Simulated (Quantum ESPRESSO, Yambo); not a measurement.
# Excitons of TlTe (GaSe-type monolayer): kernels and approximations, part 2 of 2

Wanted: excitons and ε₂ of TlTe (GaSe-type monolayer), with cost.

Quantum ESPRESSO 7.5 and Yambo 5.3.0; PBE and many-body steps on it, plane waves. Known limits of the many-body steps: not at the basis limit; exchange with frozen shells missing; no spin-orbit coupling; bindings not settled in the k mesh.

So far. Step 13 (Empty states on the mesh, 9×9×1 mesh, 40 bands): On this mesh the gap is 0.416 eV. Step 15 (k mesh (9×9×1)): The lowest state lies at 0.774 eV, 0.481 eV under the direct gap.

## Step 16: Empty states on the mesh, 9×9×1 mesh, 40 bands

This step: Quantum ESPRESSO 7.5; DFT, PBE, plane waves, norm-conserving pseudopotentials.

Input file pw.in:

```
&control
  calculation = 'nscf'
  prefix = 'x'
  outdir = 'o'
  pseudo_dir = 'pseudo'
/
&system
  ibrav = 0
  nat = 4
  ntyp = 2
  ecutwfc = 68.0
  nbnd = 40
  force_symmorphic = .true.
/
&electrons
  conv_thr = 1e-9
  electron_maxstep = 80
  diago_full_acc = .true.
  diago_thr_init = 5e-6
/
ATOMIC_SPECIES
  Tl 204.38 Tl.upf
  Te 127.6 Te.upf
CELL_PARAMETERS angstrom
  4.5437138309 -0.0000000002 0.0000000000
  -2.2718569153 3.9349716052 0.0000000000
  0.0000000000 0.0000000000 19.0000000000
ATOMIC_POSITIONS crystal
  Tl 0.3333333333 0.6666666667 0.5768673338
  Tl 0.3333333333 0.6666666667 0.4231326662
  Te 0.6666666667 0.3333333333 0.6494308644
  Te 0.6666666667 0.3333333333 0.3505691356
K_POINTS automatic
  9 9 1 0 0 0
```

Launch:

```console
$ OMP_NUM_THREADS=1 mpirun -n 4 pw.x -nk 4 -in pw.in > pw.out
```

Run time: 13 s. Hardware: 4 MPI ranks of Arm Neoverse V2, shared host; peak memory 0.78 GiB; 52 s of CPU time.

This step gave:

- gap: 0.4164 eV
- k of the valence top: 0, 0.1111, 0
- k of the conduction bottom: 0, 0, 0
- least direct gap: 0.5152 eV
- k points computed: 12
- lowest point of the top converged band, above the valence top: 6.934 eV

On this mesh the gap is 0.416 eV.

## Step 17: Conversion and set-up

This step: Yambo 5.3.0; conversion and set-up on PBE, plane waves, norm-conserving pseudopotentials.

Launch:

```console
$ (cd o/x.save; p2y > p2y.log; mv SAVE ../..); yambo > setup.log
```

## Step 18: k mesh (9×9×1)

This step: Bethe-Salpeter equation on PBE with a scissors shift, plane waves, norm-conserving pseudopotentials.

Input file bse11.in:

```
optics
bss
bse
em1s
dipoles
rim_cut
rim_w
RandQpts= 3000000
RandGvec= 100 RL
CUTGeo= "slab z"
RandGvecW= 9 RL
Chimod= "HARTREE"
BSKmod= "SEX"
BSEmod= "resonant"
BSSmod= "h"
BSENGexx= 30 Ry
BSENGBlk= 4 Ry
% BSEQptR
 1 | 1 |
%
% BSEBands
 25 | 31 |
%
% BEnRange
 0 | 4 | eV
%
% BDmRange
 0.1 | 0.1 | eV
%
BEnSteps= 81
% BLongDir
 1 | 0 | 0 |
%
% BndsRnXs
 1 | 40 |
%
NGsBlkXs= 4 Ry
% LongDrXs
 1 | 1 | 0 |
%
% KfnQP_E
 0.739 | 1.0 | 1.0 |
%
BSHayTrs= -0.02
```

Launch:

```console
$ OMP_NUM_THREADS=1 mpirun -n 4 yambo -F bse11.in -J bse11 -C bse11 > bse11.log
```

This step gave:

| Property | Result |
| --- | --- |
| transitions in the window | 810 |
| direct gap of the transition levels | 1.254 eV |

The window of bands is narrower than in the first exciton run, so this row is not like for like with it.

## Step 19: The runs together

```csv
run,mesh,transitions,broadening (eV),direct gap (eV),lowest state (eV),binding (eV),tallest peak (eV),height
excitons,6×6×1,1080,0.1,1.254,0.760,0.494,0.95,41.1
levels from G0W0,6×6×1,360,0.1,1.254,0.768,0.487,0.85,38.3
triplet (no exchange term),6×6×1,360,0.1,1.254,0.664,0.590,-,-
beyond Tamm-Dancoff,6×6×1,360,0.1,1.254,0.745,0.509,0.95,38.3
finite momentum (q 2),6×6×1,360,0.1,-,0.684,-,3.50,1.23
finite momentum (q 3),6×6×1,360,0.1,-,0.877,-,-,-
RPA with local fields (no direct term),6×6×1,1080,0.1,1.254,-,-,1.50,32.7
k mesh (9×9×1),9×9×1,1620,0.1,1.254,0.774,0.481,2.00,43.0
k mesh (9×9×1),9×9×1,810,0.1,1.254,-,-,2.00,41.3
```

## Step 20: Results

| Quantity | Value |
| --- | --- |
| excitons | lowest state 0.760 eV (not settled in the k mesh) |
| levels from G0W0 | lowest state 0.768 eV (not settled in the k mesh) |
| triplet (no exchange term) | lowest state 0.664 eV (not settled in the k mesh) |
| beyond Tamm-Dancoff | lowest state 0.745 eV (not settled in the k mesh) |
| finite momentum (q 2) | lowest state 0.684 eV (not settled in the k mesh) |
| finite momentum (q 3) | lowest state 0.877 eV (not settled in the k mesh) |
| RPA with local fields (no direct term) | tallest peak 1.5 eV |
| k mesh (9×9×1) | lowest state 0.774 eV (not settled in the k mesh) |
| k mesh (9×9×1) | tallest peak 2.0 eV |

In words: On the 6×6×1 mesh the lowest exciton lies at 0.760 eV, 0.494 eV below the direct gap. That state is dark or weak; the first strong one lies at 0.943 eV. Bindings below are those of the lowest state. Levels from G0W0, against «excitons (6×6×1)»: the lowest state moves by +0.008 eV (keys changed: BSEBands, BEnSteps, BEnRange, KfnQP_E and the band window). Triplet (no exchange term), against «excitons (6×6×1)»: the lowest state moves by −0.096 eV (keys changed: BSEBands, BSENGexx, BEnSteps, BEnRange and the band window). Triplets are dark. Beyond Tamm-Dancoff, against «excitons (6×6×1)»: the lowest state moves by −0.015 eV (keys changed: BSEBands, BSEmod, BEnSteps, BEnRange and the band window). Finite momentum (q 2), against «excitons (6×6×1)»: the lowest state moves by −0.076 eV (keys changed: BSEBands, BSEQptR, BEnSteps, BEnRange and the band window). Finite momentum (q 3), against «excitons (6×6×1)»: the lowest state moves by +0.117 eV (keys changed: BSEBands, BSEQptR, BEnSteps, BEnRange and the band window). RPA with local fields (no direct term), against «excitons (6×6×1)»: the tallest peak goes from 0.95 eV to 1.50 eV (keys changed: BSKmod, BSSmod and BSHayTrs). k mesh (9×9×1), against «excitons (6×6×1)»: the lowest state moves by +0.014 eV (keys changed: BndsRnXs, BSEBands, BEnSteps, BEnRange, the mesh and the band window). k mesh (9×9×1), against «k mesh (9×9×1)»: the tallest peak stays (keys changed: BSEBands, BSSmod, BEnSteps, BEnRange, BSHayTrs and the band window). A rigid shift treats all transitions alike. In the G0W0 table the openings from the upper filled bands to the empty bands at the same k run from +0.66 to +1.10 eV (median +0.87), where the shift is +0.74 eV, so peaks stand off by such differences. Lines within a few meV of each other can be one level split by numerical noise, or distinct levels. Screening is static and electronic alone, and only transitions inside the band window count. Where an edge is built on 6p states of lead, bismuth or thallium, scalar-relativistic gaps usually stand too wide, by a few tenths to over one eV. The norm-conserving file of at least one element keeps a d shell over frozen s and p shells of the same row. Exchange with those shells is missing from the self-energy, an error of 0.3 to 0.9 eV in cases checked, whose sign depends on which edge lies on those atoms. The many-body steps are scalar-relativistic: spin-orbit coupling is not in them.

[Paths, hosts, dates, memory and timing lines, banners, echoed tables and standing remarks are left out of the program output.]

[Logs are printed without paths, hosts, clocks, repeated set-up lines and the standing remarks that a program may print on its own settings, such as how far it seeks lower states.]

[Runs of the session that timed out or met a known fault of the program may be left out.]

[Hosts, paths, dates, database ids (printed as entryN), source tags and the programs' standing remarks are cut or masked in the printed files.]
